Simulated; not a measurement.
# Photoemission of C(111) with CHF2 on 25 % of the top atoms and H on the rest

Aim: core-level components, unfolded bands and work function of C(111) with CHF2 on 25 % of the top atoms and H on the rest.

Program: an electronic-structure code. Level of theory: DFT, PBE, plane-wave PAW, scalar-relativistic; PAW set soft_1, in the first sound run; inputs show where later runs differ. Results are calculated unless marked as measured.

Most raw output is cut from this account.

## 1. The starting structure

The cell holds 35 atoms: 2 F, 8 H and 25 C. Its edges and angles: a = 5.044 Å, b = 5.044 Å, c = 21.668 Å, α = 90.0°, β = 90.0°, γ = 60.0°. It derives from C. How the cell was made: terminated face; group: CHF2; share of top atoms: 0.25; rest: H; oxygen in back bonds: 0; lower face: H. Regions: ad, 7 atoms (1 C, 2 F and 4 H); L1, 4 atoms (4 C); L2, 4 atoms (4 C); L3, 4 atoms (4 C); mid, 4 atoms (4 C); rest, 12 atoms (8 C and 4 H). Vacuum lies along c.

## 2. Relaxation

Levels and vacuum steps follow bond lengths, so the atoms are relaxed first. 12 atoms are held to stand for the bulk. A dipole correction cancels the field between unlike faces.

input.yaml reads:

```yaml
crystal:
  lattice:
    - [5.044499777, 0.0, 0.0]
    - [2.5222498885, 4.3686649563, 0.0]
    - [0.0, 0.0, 21.6679089229]
  atoms:
    - { symbol: F, position: [5.7994e-05, 0.254204333, 0.676941599] }
    - { symbol: F, position: [0.745738392, 5.6556e-05, 0.676941599] }
    - { symbol: H, position: [0.205607609, 0.79434781, 0.672933829] }
    - { symbol: C, position: [0.0, 0.0, 0.655977878] }
    - { symbol: H, position: [0.5, 0.0, 0.635209838] }
    - { symbol: H, position: [0.0, 0.5, 0.635209838] }
    - { symbol: H, position: [0.5, 0.5, 0.635209838] }
    - { symbol: C, position: [0.0, 0.0, 0.588135614] }
[... 23 atom lines left out ...]
    - { symbol: H, position: [0.0, 0.0, 0.323058401] }
    - { symbol: H, position: [0.5, 0.0, 0.323058401] }
    - { symbol: H, position: [0.0, 0.5, 0.323058401] }
    - { symbol: H, position: [0.5, 0.5, 0.323058401] }
kpoints:
  mp_grid: { grid: [6, 6, 1] }
scf:
  occupations: { method: fermi_dirac, width: 0.02 }
  n_extra_bands: 25
hamiltonian:
  xc: pbe
  pseudopotentials: { kind: paw, paw: { folder: soft_1 } }
output:
  forces: true
  write_potential: true
  volumetric_format: []
efield:
  axis: 3
  dipole_correction: true
relax:
  f_tol: 0.03
  max_steps: 70
  constraints: [{ sites: [23, 24, 25, 26, 27, 28, 29, 30, 31, 32, 33, 34] }]
```

Started as:

```
> dft run input.yaml --threads 8 --pin off --max-ram 22528MiB --backend cpu --events-out ev --progress --plain --runs-dir out
```

Wall time 3.2 min (8 threads of Arm Neoverse V1, shared host); peak memory 2 GiB; 24 min of CPU time.

Relaxation path:

| step | energy less that of the first step (eV) | largest force component (eV/Å) |
| --- | --- | --- |
| 1 | 0.0000 | 4.2946 |
| 2 | -1.3789 | 1.3480 |
| 3 | -1.7098 | 0.6682 |
| 4 | -1.7356 | 0.4001 |
| 5 | -1.7388 | 0.1388 |
| 6 | -1.7394 | 0.0299 |
| 7 | -1.7394 | 0.0297 |
| 8 | -1.7398 | 0.0467 |
| 9 | -1.7434 | 0.1864 |
| 10 | -1.7504 | 0.3282 |
| 11 | -1.7542 | 0.8377 |
| 12 | -1.7737 | 0.6696 |
| 13 | -1.7978 | 0.1476 |
| 14 | -1.7989 | 0.0720 |
| 15 | -1.7994 | 0.0085 |

The atoms that moved most (Å):

| atom | dx | dy | dz | length |
| --- | --- | --- | --- | --- |
| F1 | 0.438 | -0.637 | 0.363 | 0.854 |
| F2 | 0.203 | 0.471 | 0.363 | 0.629 |
| H3 | -0.517 | -0.256 | 0.124 | 0.590 |
| C4 | 0.000 | -0.108 | 0.174 | 0.204 |
| C8 | 0.000 | 0.007 | 0.055 | 0.056 |
| H7 | 0.018 | -0.005 | 0.046 | 0.050 |
| H6 | -0.017 | -0.005 | 0.046 | 0.050 |
| C9 | 0.000 | -0.005 | -0.042 | 0.042 |

Numbers from this step:

```yaml
free_energy: -8014.4784 eV
fermi_energy: 2.933 eV
symmetry_operations: 1
gap_on_the_k_mesh: 2.926 eV
ionisation_potential_upper_face: 4.983 eV
upper_vacuum_level_less_the_lowest_empty_level_kohn_sham_affinity: 2.057 eV
ionisation_potential_lower_face: 3.723 eV
```

The relaxation ends 51 meV an atom lower, with a largest force component of 0.0085 eV/Å on the free atoms.

## 3. Bands by layer

The main run: bands along the zone's path, each state's share in the top and middle regions, the DOS and the planar potential. The cell holds 4 small cells, so the bands are unfolded.

input.yaml reads:

```yaml
crystal:
  lattice:
    - [5.044499777, 0.0, 0.0]
    - [2.5222498885, 4.3686649563, 0.0]
    - [0.0, 0.0, 21.6679089229]
  atoms:
    - { symbol: F, position: [0.1597716647, 0.108354418, 0.6937062399] }
    - { symbol: F, position: [0.7319692751, 0.1079061196, 0.6937141024] }
    - { symbol: H, position: [0.132322303, 0.7358112828, 0.678648552] }
    - { symbol: C, position: [0.0123822457, -0.0246986233, 0.6639944455] }
    - { symbol: H, position: [0.5021807407, -0.0043609085, 0.6361775687] }
    - { symbol: H, position: [-0.0028710776, 0.4988405677, 0.6373368564] }
    - { symbol: H, position: [0.5041072067, 0.4987672272, 0.6373392071] }
    - { symbol: C, position: [-0.0008038977, 0.0016240854, 0.590677378] }
[... 23 atom lines left out ...]
    - { symbol: H, position: [0.0, 0.0, 0.323058401] }
    - { symbol: H, position: [0.5, 0.0, 0.323058401] }
    - { symbol: H, position: [0.0, 0.5, 0.323058401] }
    - { symbol: H, position: [0.5, 0.5, 0.323058401] }
kpoints:
  mp_grid: { grid: [6, 6, 1] }
scf:
  occupations: { method: fermi_dirac, width: 0.02 }
  n_extra_bands: 25
hamiltonian:
  xc: pbe
  pseudopotentials: { kind: paw, paw: { folder: soft_1 } }
output:
  forces: true
  write_potential: true
  volumetric_format: []
  dos:
    projected:
      site_lists:
        adsorbate: [3, 0, 1, 2, 4, 5, 6]
        layer_1: [7, 8, 9, 10]
        layer_2: [11, 12, 13, 14]
        layer_3: [15, 16, 17, 18]
        middle: [19, 20, 21, 22]
        other_layers: [23, 24, 25, 26, 27, 28, 29, 30, 31, 32, 33, 34]
    de: 0.05
    e_range: [-30, 12]
    method: { smearing: { sigma: 0.12, scheme: gaussian } }
  eigenstates:
    kpoints:
      - [0.33333333, -0.33333333, 0.0]
      - [0.25, -0.375, 0.0]
      - [0.16666667, -0.41666667, 0.0]
      - [0.08333333, -0.45833333, 0.0]
      - [0.0, 0.5, 0.0]
      - [-0.08333333, 0.45833333, 0.0]
      # [... 29 more points ...]
      - [0.25, 0.5, 0.0]
      - [0.29166667, -0.41666667, 0.0]
    e_range: [-8.0, 6.0]
    unfold:
      supercell_matrix: [[2, 0, 0], [0, 2, 0], [0, 0, 1]]
      layers:
        axis: 3
        edges: [0.138454, 0.426099, 0.426199, 0.573707, 0.573807, 0.878316]
efield:
  axis: 3
  dipole_correction: true
```

Run time: 94 s. Hardware: 8 threads; peak memory 2.8 GiB.

This step gave:

```yaml
fermi_energy: 2.923 eV
gap_on_the_k_mesh: 2.927 eV
zero_of_energy: valence-band maximum
share_of_occupied_states_in_no_projected_shell: 0.0039 of the occupied states in the window
upper_vacuum_level_less_the_lowest_empty_level_kohn_sham_affinity: 2.056 eV
ionisation_potential_lower_face: 3.722 eV
```

A(k,E), total over k along the path and E. Zero: valence-band maximum.

Values in eV⁻¹, 12 rows by 16 columns, each cell a mean:
```
1.0 1.2 0.8 1.7 2.4 2.1 2.8 2.6 1.6 1.8 1.6 1.8 1.4 1.3 1.0 1.1
0.3 0.5 1.0 0.6 1.1 1.2 1.1 1.1 1.3 1.3 1.4 1.1 1.6 0.7 0.3 0.2
0.1 0.0 0.1 0.9 0.9 1.1 1.5 1.5 0.9 1.2 0.7 0.2 0.1 0.1 0.1 0.1
0.0 0.0 0.0 0.0 0.4 0.8 0.8 0.8 0.8 0.1 0.0 0.0 0.0 0.0 0.0 0.0
0.0 0.0 0.0 0.0 0.0 0.0 0.1 0.1 0.0 0.0 0.0 0.0 0.0 0.0 0.0 0.0
0.0 0.0 0.0 0.0 0.0 0.0 0.1 0.0 0.0 0.0 0.0 0.0 0.0 0.0 0.0 0.0
0.0 0.0 0.0 0.0 0.0 0.8 1.6 1.5 0.3 0.0 0.0 0.0 0.0 0.0 0.0 0.0
0.0 0.0 0.0 0.5 1.0 2.3 2.5 2.6 1.9 1.1 0.1 0.0 0.0 0.0 0.0 0.0
0.0 0.1 0.7 0.5 1.5 2.0 1.7 1.8 1.8 1.1 1.6 1.3 0.6 0.1 0.0 0.0
0.3 0.9 0.6 1.9 2.1 1.4 0.5 0.7 1.9 1.9 1.4 1.0 1.4 1.7 0.9 0.2
2.5 1.5 1.6 1.8 1.6 0.5 0.6 0.5 1.1 1.5 1.5 1.7 1.7 1.3 1.3 2.4
1.4 1.4 1.8 1.6 1.4 0.7 0.4 0.5 0.9 1.5 1.3 1.7 1.7 1.8 2.3 1.6
```
Columns: k along the path (Å⁻¹) from 0 to 3.93; rows upwards: E (eV) from -6.23 to 7.17.

A(k,E), top over k along the path and E. Zero: valence-band maximum.

Ten even steps from '_' (0.00 eV⁻¹) to '@' (1.17 eV⁻¹), each cell a mean:
```
==--==----::**%%**++++%%%%%%##----******++++++++==::::::::==
::::....__..::==**==------------##==::--::::....::::::----::
......::..........--==++==++++++::::::::::::::--::::..____..
::--====++++==....::::..::......::------::::--==----::::--::
______________==##**::......::**##==--::..__________________
____________________==##%%@@++..____________________________
____________________________________________________________
____________________________________________________________
____________________________________________________________
____________________________________________________________
____________________________________________________________
______________________..::::________________________________
____________________::::__..::..____________________________
________________::::++**@@%%**--::__________________________
____________::::::====::....====------______________________
________..::__..--==----::----::--..::==--__________________
______::..____--::::--........----::::__..======--..________
....::....::++++**++==::....----++++==++--..____..----::....
..--::--::==--------....::..::--==::==----==----::..::----..
##**++========--::....--==--::..::--::::--==++####**--::--##
****++****%%**##**++==--..::--==**++******++==--::++****##**
**==--==++--**==--------------::::++++==--++**++++**##**++**
```
Columns: k along the path (Å⁻¹) from 0 to 3.93; rows upwards: E (eV) from -6.23 to 7.17.

A(k,E), middle over k along the path and E. Zero: valence-band maximum.

Ten even steps from '0' (0.00 eV⁻¹) to '9' (1.91 eV⁻¹), each cell a mean:
```
213111345558996101222222211112
000000000111111231001221331110
000000000000000001322246410000
000000000000000000012111000000
000000000000000000000000000000
000000000000000000000000000000
000000000000000000000000000000
000000000000000000000000000000
000000000000000000000000000000
000000000000000000000000000000
000000000000000000000000000000
000000000002640000000000000000
000000000045136400000000000000
000000013465766441000000000000
000000322532423435400000000000
000013024449697321365000000000
000320043261002651102777510000
002100444530002356121000254200
132214333500000323631222113430
963134323100000022244111110139
222333133100000041223665322242
111221232000000003120221345411
```
Columns: k along the path (Å⁻¹) from 0 to 3.93; rows upwards: E (eV) from -6.23 to 7.17.

A(k,E), bottom over k along the path and E. Zero: valence-band maximum.

Ten even steps from '0' (0.00 eV⁻¹) to '9' (1.77 eV⁻¹), each cell a mean:
```
325410324435553112343444322223
000330021121111221102432221100
000034002011111112225122100000
000004600210001210152100000000
000000140001121002710000000000
000000026200000056000000000000
000000000465356610000000000000
000000000001210000000000000000
000000000000000000000000000000
000000000000000000000000000000
000000000000000000000000000000
000000000002430000000000000000
000000000033124300000000000000
000000002256986321000000000000
000000112543115523300000000000
000002013432123231143000000000
000110042120000332201445310000
001001434321001234353000132100
021224233200000132323433212320
753123321000000013112122331136
322233232100000121211222133343
110331320000000002220221235411
```
Columns: k along the path (Å⁻¹) from 0 to 3.93; rows upwards: E (eV) from -6.23 to 7.17.

Peaks of A(k,E) at the labelled points: for each region the eleven nearest the zero at most, each over 6 % of that point's highest, less those above the energy where the solved bands run out; weight and spread sum the levels within three half widths or 0.3 eV, so near peaks share levels. Peaks of the spectral function, the first 40 of 121 rows:

| point | weight on | E (eV) | A (1/eV) | weight near the peak | rms spread of levels (eV) |
| --- | --- | --- | --- | --- | --- |
| K | total | -6.13 | 1.179 | 0.415 | 0.11 |
| K | total | -5.93 | 1.5 | 0.719 | 0.154 |
| K | total | -5.73 | 2.313 | 0.959 | 0.159 |
| K | total | -5.53 | 2.818 | 0.703 | 0.102 |
| K | total | -5.09 | 4.318 | 2.701 | 0.119 |
| K | total | -4.89 | 9.47 | 2.701 | 0.119 |
| K | total | -4.53 | 4.884 | 0.992 | 0.118 |
| K | total | 4.89 | 1.133 | 0.204 | 0.025 |
| K | total | 5.45 | 0.865 | 0.133 | 0 |
| K | total | 6.13 | 1.116 | 0.17 | 0 |
| K | total | 6.65 | 3.116 | 0.551 | 0.072 |
| K | top | -5.53 | 1.682 | 0.455 | 0.102 |
| K | top | -5.17 | 1.273 | 0.379 | 0.124 |
| K | top | -4.89 | 1.573 | 0.553 | 0.146 |
| K | top | -4.53 | 1.533 | 0.291 | 0.105 |
| K | top | -3.85 | 0.25 | 0.096 | 0.128 |
| K | top | -3.77 | 0.269 | 0.147 | 0.149 |
| K | top | -3.65 | 0.262 | 0.147 | 0.149 |
| K | top | -3.49 | 0.405 | 0.117 | 0.117 |
| K | top | -1.79 | 0.117 | 0.024 | 0.067 |
| K | top | 4.89 | 1.004 | 0.181 | 0.025 |
| K | top | 5.45 | 0.699 | 0.108 | 0 |
| K | middle | -5.93 | 0.333 | 0.134 | 0.155 |
| K | middle | -5.73 | 0.37 | 0.152 | 0.166 |
| K | middle | -5.53 | 0.421 | 0.099 | 0.102 |
| K | middle | -5.07 | 1.045 | 1.251 | 0.084 |
| K | middle | -4.89 | 5.394 | 1.251 | 0.084 |
| K | middle | -4.53 | 1.514 | 0.355 | 0.132 |
| K | middle | 6.65 | 0.958 | 0.168 | 0.07 |
| K | bottom | -5.93 | 0.243 | 0.104 | 0.149 |
| K | bottom | -5.73 | 0.392 | 0.186 | 0.157 |
| K | bottom | -5.53 | 0.713 | 0.149 | 0.096 |
| K | bottom | -5.09 | 2.484 | 0.894 | 0.12 |
| K | bottom | -4.87 | 2.566 | 0.837 | 0.11 |
| K | bottom | -4.53 | 1.834 | 0.345 | 0.105 |
| K | bottom | 6.65 | 0.46 | 0.093 | 0.096 |
| K | bottom | 6.87 | 0.283 | 0.274 | 0.203 |
| Γ | total | -5.15 | 1.691 | 0.48 | 0.15 |
| Γ | total | -4.87 | 1.565 | 0.701 | 0.209 |
| Γ | total | -4.65 | 1.343 | 0.446 | 0.11 |

The DOS has structure finer than the step of the table below, so its rows give means over 1 eV, whole bins alone (the curve runs from -28.5 to 7.89 eV). Peaks (eV: height): total -5.9: 16.2, -5.1: 14.9, 6.8: 14.4, 7.6: 18.0; C 2p -5.9: 11.3, -4.8: 11.4, -4.1: 11.4, -2.8: 9.77; F 2p -9.0: 4.12, -5.6: 4.57, -5.1: 3.43, -3.7: 1.63; C 2s -15.9: 3.53, -15.6: 3.54, -14.6: 4.88, -10.9: 3.47; H 1s -5.1: 1.25, -4.4: 1.19, 4.9: 1.37, 5.8: 1.17.

Table of DOS by E, zero at the valence-band maximum; means over each step; values in states/eV/cell:

| E (eV) | total | C 2p | F 2p | C 2s | H 1s | F 2s |
| --- | --- | --- | --- | --- | --- | --- |
| -28 | 2.7e-4 | 2.0e-5 | 9.7e-6 | 3.4e-5 | 5.2e-6 | 2.0e-4 |
| -27 | 2.00 | 0.146 | 0.0737 | 0.253 | 0.0351 | 1.49 |
| -26 | 1.27 | 0.158 | 0.0121 | 1.0e-4 | 0.00510 | 1.09 |
| -25 | 0.731 | 0.0905 | 0.00715 | 5.2e-5 | 0.00247 | 0.629 |
| -24 | 0 | 0 | 0 | 0 | 0 | 0 |
| -23 | 0 | 0 | 0 | 0 | 0 | 0 |
| -22 | 0 | 0 | 0 | 0 | 0 | 0 |
| -21 | 0.0332 | 0.00341 | 6.6e-6 | 0.0285 | 0.00109 | 2.7e-5 |
| -20 | 1.04 | 0.204 | 2.0e-4 | 0.799 | 0.0262 | 8.2e-4 |
| -19 | 1.68 | 0.496 | 7.0e-4 | 1.12 | 0.0487 | 0.00252 |
| -18 | 2.56 | 0.882 | 0.00182 | 1.58 | 0.0744 | 0.00493 |
| -17 | 2.98 | 1.11 | 0.00396 | 1.76 | 0.0814 | 0.00715 |
| -16 | 4.55 | 1.72 | 0.0120 | 2.63 | 0.139 | 0.0149 |
| -15 | 4.27 | 1.62 | 0.0258 | 2.46 | 0.130 | 0.0183 |
| -14 | 3.69 | 1.39 | 0.0866 | 2.00 | 0.155 | 0.0455 |
| -13 | 3.95 | 1.49 | 0.283 | 1.80 | 0.235 | 0.122 |
| -12 | 4.41 | 2.51 | 0.153 | 1.45 | 0.221 | 0.0473 |
| -11 | 6.21 | 3.86 | 0.222 | 1.75 | 0.300 | 0.0348 |
| -10 | 4.71 | 2.86 | 0.201 | 1.35 | 0.241 | 0.0219 |
| -9 | 8.02 | 3.89 | 2.35 | 1.04 | 0.518 | 0.145 |
| -8 | 7.48 | 5.56 | 0.378 | 0.916 | 0.567 | 0.00938 |
| -7 | 7.65 | 5.77 | 0.602 | 0.760 | 0.484 | 0.00456 |
| -6 | 12.8 | 8.73 | 2.60 | 0.714 | 0.696 | 0.00413 |
| -5 | 12.4 | 8.54 | 2.43 | 0.537 | 0.815 | 0.00450 |
| -4 | 11.9 | 9.37 | 1.01 | 0.438 | 1.03 | 0.00321 |
| -3 | 8.55 | 7.74 | 0.224 | 0.180 | 0.385 | 0.00144 |
| -2 | 5.55 | 5.06 | 0.0815 | 0.0989 | 0.298 | 0.00142 |
| -1 | 3.13 | 2.78 | 0.0550 | 0.0593 | 0.215 | 0.00162 |
| 0 | 0.448 | 0.444 | 3.2e-4 | 2.8e-4 | 2.6e-4 | 2.5e-5 |
| 1 | 0 | 0 | 0 | 0 | 0 | 0 |
| 2 | 0 | 0 | 0 | 0 | 0 | 0 |
| 3 | 0.734 | 0.0915 | 2.5e-4 | 0.0329 | 0.156 | 7.8e-5 |
| 4 | 2.26 | 0.449 | 0.0398 | 0.148 | 0.469 | 0.0237 |
| 5 | 5.68 | 1.71 | 0.239 | 0.645 | 0.786 | 0.0773 |
| 6 | 8.81 | 2.78 | 0.150 | 1.53 | 0.763 | 0.0397 |
| 7 | 13.0 | 5.07 | 0.226 | 1.82 | 0.804 | 0.0497 |

Sums over each group's atoms; a table of it gives point samples, which can step over narrow peaks. Table of DOS of the group by E, zero at the valence-band maximum; 7 of 16 lines; values in states/eV:

| E (eV) | other layers: C 2p | layer 1: C 2p | layer 3: C 2p | middle: C 2p | layer 2: C 2p | adsorbate: F 2p | other layers: C 2s |
| --- | --- | --- | --- | --- | --- | --- | --- |
| -28 | 0 | 0 | 0 | 0 | 0 | 0 | 0 |
| -27 | 8.5e-6 | 0.0379 | 4.1e-4 | 1.1e-4 | 0.00900 | 0.164 | 3.7e-6 |
| -26 | 0 | 2.8e-5 | 0 | 0 | 5.7e-6 | 1.6e-4 | 0 |
| -25 | 0 | 0 | 0 | 0 | 0 | 0 | 0 |
| -24 | 0 | 0 | 0 | 0 | 0 | 0 | 0 |
| -23 | 0 | 0 | 0 | 0 | 0 | 0 | 0 |
| -22 | 0 | 0 | 0 | 0 | 0 | 0 | 0 |
| -21 | 0 | 0 | 0 | 0 | 0 | 0 | 8.1e-6 |
| -20 | 0.0802 | 0.0465 | 0.0497 | 0.0504 | 0.0445 | 2.4e-4 | 0.195 |
| -19 | 0.0913 | 0.0510 | 0.118 | 0.112 | 0.0575 | 6.4e-4 | 0.312 |
| -18 | 0.129 | 0.0666 | 0.102 | 0.0965 | 0.0719 | 0.00115 | 0.325 |
| -17 | 0.437 | 0.230 | 0.299 | 0.292 | 0.258 | 0.00442 | 0.787 |
| -16 | 0.535 | 0.269 | 0.340 | 0.346 | 0.332 | 0.0110 | 0.834 |
| -15 | 0.393 | 0.179 | 0.164 | 0.179 | 0.216 | 0.0228 | 0.625 |
| -14 | 0.380 | 0.120 | 0.191 | 0.215 | 0.232 | 0.0951 | 0.543 |
| -13 | 0.437 | 0.227 | 0.199 | 0.242 | 0.349 | 0.378 | 0.490 |
| -12 | 0.528 | 0.294 | 0.221 | 0.207 | 0.344 | 0.0634 | 0.349 |
| -11 | 1.26 | 0.640 | 0.959 | 0.998 | 0.778 | 0.220 | 0.681 |
| -10 | 1.43 | 0.713 | 0.642 | 0.665 | 0.642 | 0.165 | 0.844 |
| -9 | 1.24 | 0.743 | 0.640 | 0.746 | 0.448 | 3.62 | 0.569 |
| -8 | 2.15 | 1.20 | 0.922 | 0.946 | 0.847 | 0.394 | 0.340 |
| -7 | 2.28 | 1.08 | 0.991 | 0.942 | 0.965 | 0.620 | 0.232 |
| -6 | 3.55 | 1.85 | 1.68 | 1.56 | 1.81 | 2.31 | 0.253 |
| -5 | 3.48 | 1.65 | 1.41 | 1.13 | 1.80 | 3.08 | 0.181 |
| -4 | 3.70 | 2.04 | 1.38 | 1.85 | 1.51 | 0.915 | 0.0987 |
| -3 | 2.51 | 1.23 | 1.39 | 1.35 | 1.35 | 0.176 | 0.0400 |
| -2 | 1.66 | 0.782 | 0.776 | 0.730 | 0.897 | 0.0726 | 0.0353 |
| -1 | 0.624 | 0.279 | 0.350 | 0.313 | 0.263 | 0.0287 | 0.0107 |
| 0 | 0.159 | 0.0630 | 0.0991 | 0.0892 | 0.0318 | 3.0e-4 | 3.8e-6 |
| 1 | 0 | 0 | 0 | 0 | 0 | 0 | 0 |
| 2 | 0 | 0 | 0 | 0 | 0 | 0 | 0 |
| 3 | 0.0684 | 2.2e-4 | 3.6e-4 | 0.0255 | 0.00780 | 4.4e-4 | 0.0274 |
| 4 | 0.177 | 0.0325 | 0.0213 | 0.0271 | 0.0139 | 0.0271 | 0.104 |
| 5 | 0.535 | 0.204 | 0.191 | 0.138 | 0.191 | 0.287 | 0.395 |
| 6 | 0.687 | 0.383 | 0.412 | 0.404 | 0.369 | 0.179 | 0.449 |
| 7 | 1.56 | 0.771 | 0.686 | 0.617 | 0.745 | 0.250 | 0.514 |

(Part 1 of 2 ends here.)

[Logs are printed without paths, hosts, clocks, repeated set-up lines and the standing remarks that a program may print on its own settings, such as how far it seeks lower states.]

[Hosts, paths, dates, database ids (printed as entryN), source tags and the programs' standing remarks are cut or masked in the printed files.]

[Maps of the electrostatic potential energy from the program leave out the sawtooth potential of an applied field or a dipole correction, so their vacuum need not be flat; work functions include it.]
